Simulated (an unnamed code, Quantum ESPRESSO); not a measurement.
# Work-function anisotropy of Mo, part 4 of 7

Which face of Mo holds its electrons most tightly, and does packing explain the order?

Quantum ESPRESSO 7.5; plane-wave DFT, PBE, GBRV ultrasoft pseudopotentials; geometry and cross-check by the unnamed code with PAW datasets.

So far. Step 6 (Electrostatic potential of (110)): On (110) the work function under LDA lies +0.27 eV from PBE's. Step 7 (Relaxation with the unnamed code of (100)): The relaxation lowers the energy by 45 meV an atom. Held were the atoms numbered 3; the forces quoted are those on the free ones.

### 8. Self-consistent run of (100), PBE

Level of this step: plane-wave DFT, PBE, GBRV ultrasoft pseudopotentials (Quantum ESPRESSO 7.5).

100.pbe.in

```
&control
  prefix = '100.pbe'
  outdir = './out'
  pseudo_dir = './pseudo'
  calculation = 'scf'
  tprnfor = .true.
/
&system
  ibrav = 0
  nat = 5
  ntyp = 1
  ecutwfc = 40
  ecutrho = 200
  occupations = 'smearing'
  smearing = 'mv'
  degauss = 0.02
/
&electrons
  conv_thr = 1e-07
  mixing_beta = 0.4
  electron_maxstep = 120
  mixing_mode = 'local-TF'
/
ATOMIC_SPECIES
  Mo  95.9500  mo_pbe_v1.uspp.F.UPF
CELL_PARAMETERS angstrom
  3.15000000000000 0.00000000000000 0.00000000000000
  0.00000000000000 3.15000000000000 0.00000000000000
  0.00000000000000 0.00000000000000 22.30000000000000
ATOMIC_POSITIONS crystal
  Mo  -0.000000000000 0.000000000000 0.364667327365
  Mo  0.500000000000 0.500000000000 0.427702143921
  Mo  0.000000000000 0.000000000000 0.500000000000
  Mo  0.500000000000 0.500000000000 0.572297854748
  Mo  0.000000000000 0.000000000000 0.635332683679
K_POINTS automatic
  10 10 1 0 0 0
```

Command:

```
> OMP_NUM_THREADS=1 mpirun -n 4 pw.x -nk 4 -in 100.pbe.in > 100.pbe.out
```

The program printed:

```text
[banner, memory and clock lines left out]
Program PWSCF v.7.5 starts

          URL

     Message from routine setup:
     using ibrav=0 with symmetry is DISCOURAGED, use correct ibrav instead

     G-vector sticks info

     bravais-lattice index     =            0
     lattice parameter (alat)  =       5.9526  a.u.
     unit-cell volume          =    1493.2158 (a.u.)^3
     number of atoms/cell      =            5
     number of atomic types    =            1
     number of electrons       =        70.00
     number of Kohn-Sham states=           42
     kinetic-energy cutoff     =      40.0000  Ry
     charge density cutoff     =     200.0000  Ry
     scf convergence threshold =      1.0E-07
     mixing beta               =       0.4000
     number of iterations used =            8  local-TF  mixing
     Exchange-correlation= SLA  PW   PBE  PBE
                           (   1   4   3   4   0   0   0)

     celldm(1)=   5.952637  celldm(2)=   0.000000  celldm(3)=   0.000000
     celldm(4)=   0.000000  celldm(5)=   0.000000  celldm(6)=   0.000000

     crystal axes: (cart. coord. in units of alat)
               a(1) = (   1.000000   0.000000   0.000000 )
               a(2) = (   0.000000   1.000000   0.000000 )
               a(3) = (   0.000000   0.000000   7.079365 )

     reciprocal axes: (cart. coord. in units 2 pi/alat)
               b(1) = (  1.000000  0.000000  0.000000 )
               b(2) = (  0.000000  1.000000  0.000000 )
               b(3) = (  0.000000  0.000000  0.141256 )

     PseudoPot. # 1 for Mo read from file:
     ./pseudo/mo_pbe_v1.uspp.F.UPF
     Pseudo is Ultrasoft + core correction, Zval = 14.0
     Generated by new atomic code, or converted to UPF format
     Using radial grid of  889 points,  6 beta functions with:
                l(1) =   0
                l(2) =   0
                l(3) =   1
                l(4) =   1
                l(5) =   2
                l(6) =   2
     Q(r) pseudized with  6 coefficients,  rinner =    1.000   1.000   1.000
                                                       1.000   1.000

     atomic species   valence    mass     pseudopotential
     Mo               14.00    95.95000     Mo( 1.00)

     16 Sym. Ops., with inversion, found

   Cartesian axes

     site n.     atom                  positions (alat units)
         1        Mo     tau(   1) = (   0.0000000   0.0000000   2.5816131  )
         2        Mo     tau(   2) = (   0.5000000   0.5000000   3.0278596  )
         3        Mo     tau(   3) = (   0.0000000   0.0000000   3.5396825  )
         4        Mo     tau(   4) = (   0.5000000   0.5000000   4.0515054  )
         5        Mo     tau(   5) = (   0.0000000   0.0000000   4.4977520  )

     number of k points=    21  Marzari-Vanderbilt smearing, width (Ry)=  0.0200
                       cart. coord. in units 2pi/alat
        k(    1) = (   0.0000000   0.0000000   0.0000000), wk =   0.0200000
        k(    2) = (   0.0000000   0.1000000   0.0000000), wk =   0.0800000
        k(    3) = (   0.0000000   0.2000000   0.0000000), wk =   0.0800000
        k(    4) = (   0.0000000   0.3000000   0.0000000), wk =   0.0800000
        k(    5) = (   0.0000000   0.4000000   0.0000000), wk =   0.0800000
        k(    6) = (   0.0000000  -0.5000000   0.0000000), wk =   0.0400000
        k(    7) = (   0.1000000   0.1000000   0.0000000), wk =   0.0800000
        k(    8) = (   0.1000000   0.2000000   0.0000000), wk =   0.1600000
        k(    9) = (   0.1000000   0.3000000   0.0000000), wk =   0.1600000
        k(   10) = (   0.1000000   0.4000000   0.0000000), wk =   0.1600000
        k(   11) = (   0.1000000  -0.5000000   0.0000000), wk =   0.0800000
        k(   12) = (   0.2000000   0.2000000   0.0000000), wk =   0.0800000
        k(   13) = (   0.2000000   0.3000000   0.0000000), wk =   0.1600000
        k(   14) = (   0.2000000   0.4000000   0.0000000), wk =   0.1600000
        k(   15) = (   0.2000000  -0.5000000   0.0000000), wk =   0.0800000
        k(   16) = (   0.3000000   0.3000000   0.0000000), wk =   0.0800000
        k(   17) = (   0.3000000   0.4000000   0.0000000), wk =   0.1600000
        k(   18) = (   0.3000000  -0.5000000   0.0000000), wk =   0.0800000
        k(   19) = (   0.4000000   0.4000000   0.0000000), wk =   0.0800000
        k(   20) = (   0.4000000  -0.5000000   0.0000000), wk =   0.0800000
        k(   21) = (  -0.5000000  -0.5000000   0.0000000), wk =   0.0200000

     Dense  grid:    71213 G-vectors     FFT dimensions: (  27,  27, 192)

     Smooth grid:    50813 G-vectors     FFT dimensions: (  24,  24, 180)

     Initial potential from superposition of free atoms

     starting charge      69.9947, renormalised to      70.0000

     negative rho (up, down):  4.356E-03 0.000E+00
     Starting wfcs are   65 randomized atomic wfcs

     Self-consistent Calculation

     iteration #  1     ecut=    40.00 Ry     beta= 0.40
     Davidson diagonalization with overlap
     ethr =  1.00E-02,  avg # of iterations =  2.0

     negative rho (up, down):  1.479E-03 0.000E+00

     total energy              =    -696.50938386 Ry
     estimated scf accuracy    <       2.96036814 Ry

     iteration #  2     ecut=    40.00 Ry     beta= 0.40
     Davidson diagonalization with overlap
     ethr =  4.23E-03,  avg # of iterations =  1.0

     negative rho (up, down):  3.104E-04 0.000E+00

     total energy              =    -696.40598642 Ry
     estimated scf accuracy    <       1.11045836 Ry

     iteration #  3     ecut=    40.00 Ry     beta= 0.40
     Davidson diagonalization with overlap
     ethr =  1.59E-03,  avg # of iterations =  2.0

     negative rho (up, down):  8.365E-05 0.000E+00

     total energy              =    -696.37497743 Ry
     estimated scf accuracy    <       0.31029812 Ry

     iteration #  4     ecut=    40.00 Ry     beta= 0.40
     Davidson diagonalization with overlap
     ethr =  4.43E-04,  avg # of iterations =  4.9

     negative rho (up, down):  5.518E-05 0.000E+00

     total energy              =    -696.40272837 Ry
     estimated scf accuracy    <       0.06634115 Ry

     iteration #  5     ecut=    40.00 Ry     beta= 0.40
     Davidson diagonalization with overlap
     ethr =  9.48E-05,  avg # of iterations =  6.1

     negative rho (up, down):  1.772E-05 0.000E+00

     total energy              =    -696.39724349 Ry
     estimated scf accuracy    <       0.03529207 Ry

     iteration #  6     ecut=    40.00 Ry     beta= 0.40
     Davidson diagonalization with overlap
     ethr =  5.04E-05,  avg # of iterations =  2.1

[...]
-29.3999 -29.3640 -29.3482 -29.3160  -1.0821   0.2381   0.3750   0.4889
     1.0139   1.6395   1.6880   2.5903   3.2132   3.3702   3.5035   4.1328
     4.3673   4.4531   4.7182   4.8415   5.1484   5.5837   5.7787   5.8966
     6.0957   6.8097

          k = 0.1000 0.2000 0.0000 (  6364 PWs)   bands (ev):

   -56.1442 -55.9277 -55.8793 -55.5948 -55.5934 -30.5715 -30.4992 -30.3760
   -30.2034 -30.1867 -30.1523 -29.9783 -29.8894 -29.8745 -29.5494 -29.5064
   -29.4380 -29.4034 -29.3467 -29.3408  -0.5556   0.6014   0.6114   0.9188
     1.2579   1.4883   2.0607   2.7337   2.7394   3.2140   3.2400   3.6109
     4.1875   4.4955   4.5291   5.0160   5.4756   5.7392   5.9083   6.1556
     6.2189   6.6919

          k = 0.1000 0.3000 0.0000 (  6359 PWs)   bands (ev):

   -56.1131 -55.8965 -55.8718 -55.6141 -55.6137 -30.6716 -30.5898 -30.4086
   -30.2403 -30.2019 -30.0907 -30.0006 -29.8720 -29.8453 -29.5669 -29.5505
   -29.4509 -29.3933 -29.3918 -29.3584   0.0797   0.5159   0.9348   1.3428
     1.5238   1.5656   2.2278   2.5671   2.8858   2.9342   3.5111   3.6856
     4.1963   4.2184   4.5251   5.0798   5.4715   6.0162   6.2301   6.2902
     6.5403   6.6147

          k = 0.1000 0.4000 0.0000 (  6370 PWs)   bands (ev):

   -56.0858 -55.8674 -55.8654 -55.6334 -55.6330 -30.7485 -30.6531 -30.4675
   -30.2916 -30.1879 -30.0288 -29.9919 -29.8651 -29.7971 -29.6151 -29.6085
   -29.4404 -29.4390 -29.3830 -29.3680   0.3263   0.3918   1.0369   1.6351
     1.7794   1.9717   2.0188   2.3008   2.7833   3.1181   3.6900   3.7514
     4.2820   4.6923   4.9567   5.2489   5.4355   6.0781   6.4085   6.5512
     6.7429   6.8975

          k = 0.1000-0.5000 0.0000 (  6360 PWs)   bands (ev):

   -56.0748 -55.8628 -55.8547 -55.6419 -55.6415 -30.7765 -30.6765 -30.4896
   -30.3150 -30.1933 -30.0289 -29.9144 -29.8857 -29.7652 -29.6504 -29.6474
   -29.4534 -29.4157 -29.4072 -29.3623   0.2454   0.4031   1.1347   1.6517
     1.9081   1.9541   2.1170   2.4676   2.6539   2.9330   3.5127   4.0274
     4.4678   5.0357   5.0838   5.3500   5.3600   6.3685   6.6088   6.6623
     6.8314   6.8590

          k = 0.2000 0.2000 0.0000 (  6393 PWs)   bands (ev):

   -56.1248 -55.9085 -55.8735 -55.6039 -55.6037 -30.5647 -30.5059 -30.4592
   -30.2504 -30.2154 -30.2001 -29.9530 -29.9255 -29.8416 -29.5812 -29.5577
   -29.4106 -29.4000 -29.3861 -29.3266  -0.0863   1.0502   1.1223   1.1786
     1.6407   1.7371   2.0973   2.4503   2.5874   2.7608   2.7803   3.5581
     3.7382   4.6385   4.6420   4.9743   5.1631   5.8125   6.1438   6.3669
     6.6079   6.6309

          k = 0.2000 0.3000 0.0000 (  6368 PWs)   bands (ev):

   -56.0997 -55.8826 -55.8660 -55.6179 -55.6173 -30.6179 -30.5795 -30.4728
   -30.2828 -30.2794 -30.1949 -29.9928 -29.8702 -29.8325 -29.6190 -29.6052
   -29.4166 -29.3990 -29.3878 -29.3475   0.4461   1.0739   1.4232   1.5216
     1.8298   1.9818   2.1054   2.3839   2.6079   2.7069   3.0379   3.2238
     3.8912   4.6122   4.6867   4.9164   5.1913   5.8994   6.3387   6.4512
     6.8374   6.8561

          k = 0.2000 0.4000 0.0000 (  6391 PWs)   bands (ev):

   -56.0781 -55.8598 -55.8592 -55.6309 -55.6307 -30.6872 -30.6185 -30.5252
   -30.3356 -30.3214 -30.0846 -30.0290 -29.8479 -29.7861 -29.7006 -29.6375
   -29.4073 -29.4020 -29.3914 -29.3797   0.7521   0.8836   1.3854   1.6043
     1.7478   1.9294   2.1993   2.2939   2.6335   3.0040   3.3534   3.8799
     4.1135   4.8072   4.9416   5.0862   5.2866   6.1803   6.3751   6.6301
     6.7207   6.9217

          k = 0.2000-0.5000 0.0000 (  6408 PWs)   bands (ev):

   -56.0696 -55.8573 -55.8493 -55.6367 -55.6363 -30.7153 -30.6199 -30.5652
   -30.3555 -30.3399 -30.0361 -29.9622 -29.9259 -29.7413 -29.7365 -29.6567
   -29.4150 -29.3972 -29.3942 -29.3903   0.8026   0.8075   1.3987   1.5461
     1.6728   1.9967   2.1844   2.2546   2.4457   3.2474   3.7250   4.0172
     4.1532   4.9895   5.1270   5.1821   5.5717   6.2283   6.4622   6.6456
     6.8242   6.9041

          k = 0.3000 0.3000 0.0000 (  6428 PWs)   bands (ev):

   -56.0827 -55.8645 -55.8588 -55.6232 -55.6227 -30.6349 -30.5796 -30.4863
   -30.3736 -30.3650 -30.2059 -29.9947 -29.8896 -29.8221 -29.6846 -29.6288
   -29.4131 -29.4122 -29.3937 -29.3385   0.6699   1.3081   1.4611   1.8164
     2.0988   2.2031   2.4024   2.5608   2.5716   2.6144   2.7798   3.1168
     3.7366   4.9304   4.9363   4.9726   5.0077   6.1063   6.3342   6.7155
     6.8938   7.2094

          k = 0.3000 0.4000 0.0000 (  6427 PWs)   bands (ev):

   -56.0686 -55.8528 -55.8489 -55.6279 -55.6279 -30.6757 -30.6061 -30.5769
   -30.3931 -30.3712 -30.1444 -30.0307 -29.8512 -29.8391 -29.7626 -29.6564
   -29.4157 -29.4157 -29.3918 -29.3517   0.6988   1.0937   1.4364   1.7415
     1.8499   2.2139   2.2427   2.4593   2.8586   3.1575   3.3030   3.4132
     3.9775   4.8868   5.0764   5.4449   5.7077   6.4257   6.5098   6.6343
     7.0949   7.0995

          k = 0.3000-0.5000 0.0000 (  6448 PWs)   bands (ev):

   -56.0631 -55.8504 -55.8426 -55.6302 -55.6299 -30.6646 -30.6480 -30.6281
   -30.4005 -30.3618 -30.0686 -30.0418 -29.9233 -29.8015 -29.7754 -29.6852
   -29.4129 -29.4063 -29.4010 -29.3617   0.7037   0.9894   1.4295   1.5860
     1.8869   2.0529   2.2522   2.2824   2.9249   3.3030   3.4993   3.8030
     4.2554   4.8126   5.1409   5.8643   6.1026   6.4574   6.6336   6.6346
     6.9980   7.0630

          k = 0.4000 0.4000 0.0000 (  6430 PWs)   bands (ev):

   -56.0609 -55.8471 -55.8405 -55.6258 -55.6255 -30.7377 -30.6808 -30.5448
   -30.4563 -30.2743 -30.1739 -30.0504 -29.8753 -29.8501 -29.7768 -29.7488
   -29.4348 -29.4068 -29.3864 -29.3476   0.5128   0.7583   1.5244   1.8678
     1.9108   2.0467   2.4027   2.6548   2.9599   3.0409   3.3821   3.6915
     3.8559   5.8168   5.8771   5.8809   6.0166   6.6107   6.8524   6.9885
     7.2790   7.2841

          k = 0.4000-0.5000 0.0000 (  6426 PWs)   bands (ev):

   -56.0579 -55.8449 -55.8372 -55.6250 -55.6246 -30.7457 -30.7392 -30.5378
   -30.4646 -30.2164 -30.1814 -30.0599 -29.8896 -29.8315 -29.8224 -29.7765
   -29.4297 -29.4285 -29.3694 -29.3517   0.4483   0.6267   1.5982   1.6704
     1.9936   2.2010   2.3020   2.4067   2.9113   3.2197   3.2272   4.0236
     4.1203   6.0193   6.0555   6.4857   6.6536   6.6967   6.7980   6.9392
     7.2022   7.2521

          k =-0.5000-0.5000 0.0000 (  6416 PWs)   bands (ev):

   -56.0559 -55.8427 -55.8351 -55.6230 -55.6226 -30.7765 -30.7765 -30.4909
   -30.4909 -30.2359 -30.0717 -30.0717 -29.9758 -29.8704 -29.8224 -29.7737
   -29.4430 -29.4430 -29.3509 -29.3509   0.3531   0.4969   1.7189   1.7654
     1.7654   2.1825   2.4026   2.4026   2.8555   3.0882   3.0882   4.3309
     4.3309   6.4270   6.5746   6.8335   6.8335   7.0207   7.2448   7.3059
     7.3946   7.4698

     the Fermi energy is     5.0794 ev

!    total energy              =    -696.39186091 Ry
     estimated scf accuracy    <          2.0E-09 Ry
     smearing contrib. (-TS)   =      -0.00365394 Ry
     internal energy E=F+TS    =    -696.38820697 Ry

     The total energy is F=E-TS. E is the sum of the following terms:
     one-electron contribution =   -5387.33054486 Ry
     hartree contribution      =    2696.01988208 Ry
     xc contribution           =     -96.57593929 Ry
     ewald contribution        =    2091.49839510 Ry

     convergence has been achieved in  19 iterations

     negative rho (up, down):  4.348E-03 0.000E+00

     Forces acting on atoms (cartesian axes, Ry/au):

     atom    1 type  1   force =     0.00000000    0.00000000    0.00064984
     atom    2 type  1   force =     0.00000000    0.00000000    0.00105319
     atom    3 type  1   force =     0.00000000    0.00000000    0.00000000
     atom    4 type  1   force =     0.00000000    0.00000000   -0.00105319
     atom    5 type  1   force =     0.00000000    0.00000000   -0.00064984

     Total force =     0.001750     Total SCF correction =     0.000210
     SCF correction compared to forces is large: reduce conv_thr to get better values

     XML data file, charge density, pseudopotentials, collected wavefunctions

```

Read from the output:

| Property | Result |
| --- | --- |
| free energy | -9474.8940 eV |
| Fermi energy | 5.079 eV |

### 9. Electrostatic potential of (100)

100.pbe.pot.in

```
&inputpp
  prefix = '100.pbe'
  outdir = './out'
  filplot = '100.pbe.pot.dat'
  plot_num = 11
/
```

Command:

```
> OMP_NUM_THREADS=1 mpirun -n 4 pp.x -in 100.pbe.pot.in > 100.pbe.pot.out
```

The program printed:

```text
[banner, memory and clock lines left out]
Program POST-PROC v.7.5 starts

          URL

     ./out/100.pbe.save/

     IMPORTANT: XC functional enforced from input :
     Exchange-correlation= PBE
                           (   1   4   3   4   0   0   0)
     Any further DFT definition will be discarded
     Please, verify this is what you really want

     negative rho (up, down):  4.348E-03 0.000E+00

     Calling punch_plot, plot_num =  11
     Writing data to file  100.pbe.pot.dat
     Message from routine chdens:
     namelist plot not found or invalid, exiting
```

This step gave:

```
work function of the upper face                                       : 3.929 eV
slope of the potential above                                          : 0.001315 eV/Å
upper vacuum line continued to the top atoms, over the Fermi level    : 3.921 eV
work function of the lower face                                       : 3.929 eV
slope of the potential below                                          : -9.94e-4 eV/Å
lower vacuum line continued to the bottom atoms, over the Fermi level : 3.923 eV
```

The potential energy, planar mean oscillates, so the rows of the table below give means over windows of 1.51 Å about each position, cut where the curve ends. Its maxima inside the range that stand out by 2 % of the span (Å: eV): 8.8: -11.7, 10.3: -7.81, 12.0: -7.81, 13.5: -11.7. Its minima: 8.1: -23.8, 9.5: -24.3, 11.2: -24.1, 12.8: -24.3, 14.2: -23.8.

Electrostatic potential energy of an electron; zero at the Fermi level. The potential energy, planar mean by z; means over each step:

| z (Å) | potential energy, planar mean (eV) |
| --- | --- |
| 0.76 | 3.93 |
| 2.27 | 3.93 |
| 3.78 | 3.92 |
| 5.29 | 3.80 |
| 6.80 | 0.770 |
| 8.31 | -17.0 |
| 9.82 | -16.3 |
| 11.33 | -16.3 |
| 12.84 | -17.2 |
| 14.35 | -15.0 |
| 15.86 | 2.52 |
| 17.37 | 3.87 |
| 18.88 | 3.93 |
| 20.39 | 3.93 |
| 21.90 | 3.93 |

### 10. Self-consistent run of (100), LDA

Level of this step: plane-wave DFT, LDA, GBRV ultrasoft pseudopotentials (Quantum ESPRESSO 7.5).

100.lda.in is the input of step 8 with these lines changed:

```diff
@@ -1,3 +1,3 @@
 &control
-  prefix = '100.pbe'
+  prefix = '100.lda'
   outdir = './out'
@@ -24,3 +24,3 @@
 ATOMIC_SPECIES
-  Mo  95.9500  mo_pbe_v1.uspp.F.UPF
+  Mo  95.9500  mo_lda_v1.uspp.F.UPF
 CELL_PARAMETERS angstrom
```

Command:

```
> OMP_NUM_THREADS=1 mpirun -n 4 pw.x -nk 4 -in 100.lda.in > 100.lda.out
```

The program printed:

```text
[banner, memory and clock lines left out]
Program PWSCF v.7.5 starts
[...]
Message from routine setup:
[...]
number of electrons       =        70.00
     number of Kohn-Sham states=           42
     kinetic-energy cutoff     =      40.0000  Ry
     charge density cutoff     =     200.0000  Ry
[...]
number of k points=    21  Marzari-Vanderbilt smearing, width (Ry)=  0.0200
[...]
Dense  grid:    71213 G-vectors     FFT dimensions: (  27,  27, 192)
[...]
negative rho (up, down):  5.067E-03 0.000E+00
     Starting wfcs are   65 randomized atomic wfcs
[...]
negative rho (up, down):  2.322E-03 0.000E+00
[...]
estimated scf accuracy    <       2.80318660 Ry
[...]
negative rho (up, down):  1.112E-03 0.000E+00
[...]
estimated scf accuracy    <       1.07417568 Ry
[...]
negative rho (up, down):  5.522E-04 0.000E+00
[...]
estimated scf accuracy    <       0.26969025 Ry
[...]
negative rho (up, down):  5.244E-04 0.000E+00
[...]
estimated scf accuracy    <       0.06147766 Ry
[...]
negative rho (up, down):  7.424E-04 0.000E+00
[...]
estimated scf accuracy    <       0.03105916 Ry
[...]
negative rho (up, down):  7.286E-04 0.000E+00
[...]
estimated scf accuracy    <       0.04631369 Ry
[...]
negative rho (up, down):  7.004E-04 0.000E+00
[...]
estimated scf accuracy    <       0.02814081 Ry
[...]
negative rho (up, down):  1.492E-02 0.000E+00
[...]
estimated scf accuracy    <       0.00892100 Ry
[...]
negative rho (up, down):  2.506E-02 0.000E+00
[...]
estimated scf accuracy    <       0.02007738 Ry
[...]
negative rho (up, down):  9.737E-03 0.000E+00
[...]
estimated scf accuracy    <       0.00376679 Ry
[...]
negative rho (up, down):  1.165E-02 0.000E+00
[...]
estimated scf accuracy    <       0.00819933 Ry
[...]
negative rho (up, down):  5.574E-03 0.000E+00
[...]
estimated scf accuracy    <       0.00063979 Ry
[...]
negative rho (up, down):  5.467E-03 0.000E+00
[...]
estimated scf accuracy    <       0.00108262 Ry
[...]
negative rho (up, down):  5.287E-03 0.000E+00
[...]
estimated scf accuracy    <       0.00002902 Ry
[...]
negative rho (up, down):  5.293E-03 0.000E+00
[...]
estimated scf accuracy    <       0.00007861 Ry
[...]
negative rho (up, down):  5.223E-03 0.000E+00
[...]
estimated scf accuracy    <       0.00003801 Ry
[...]
negative rho (up, down):  5.209E-03 0.000E+00
[...]
estimated scf accuracy    <       0.00001331 Ry
[...]
negative rho (up, down):  5.166E-03 0.000E+00
[...]
estimated scf accuracy    <       0.00000655 Ry
[...]
negative rho (up, down):  5.170E-03 0.000E+00
[...]
estimated scf accuracy    <       0.00000044 Ry
[...]
negative rho (up, down):  5.179E-03 0.000E+00
[...]
the Fermi energy is     4.7914 ev
!    total energy              =    -697.13952096 Ry
     estimated scf accuracy    <          1.0E-08 Ry
     smearing contrib. (-TS)   =      -0.00357744 Ry
     internal energy E=F+TS    =    -697.13594351 Ry
[...]
one-electron contribution =   -5388.76818438 Ry
     hartree contribution      =    2695.91001611 Ry
     xc contribution           =     -95.77617035 Ry
     ewald contribution        =    2091.49839510 Ry
     convergence has been achieved in  20 iterations
     negative rho (up, down):  5.179E-03 0.000E+00
[...]
Total force =     0.044397     Total SCF correction =     0.000137
[...]
```

Read from the output:

| Quantity | Value |
| --- | --- |
| free energy | -9485.0664 eV |
| Fermi energy | 4.791 eV |

[end of part 4 of 7]

[Logs are printed without paths, hosts, clocks, repeated set-up lines and the standing remarks that a program may print on its own settings, such as how far it seeks lower states.]

[Hosts, paths, dates, database ids (printed as entryN), source tags and the programs' standing remarks are cut or masked in the printed files.]

[Maps of the electrostatic potential energy from the unnamed code leave out the sawtooth potential of an applied field or a dipole correction, so their vacuum need not be flat; planar profiles and work functions include it.]
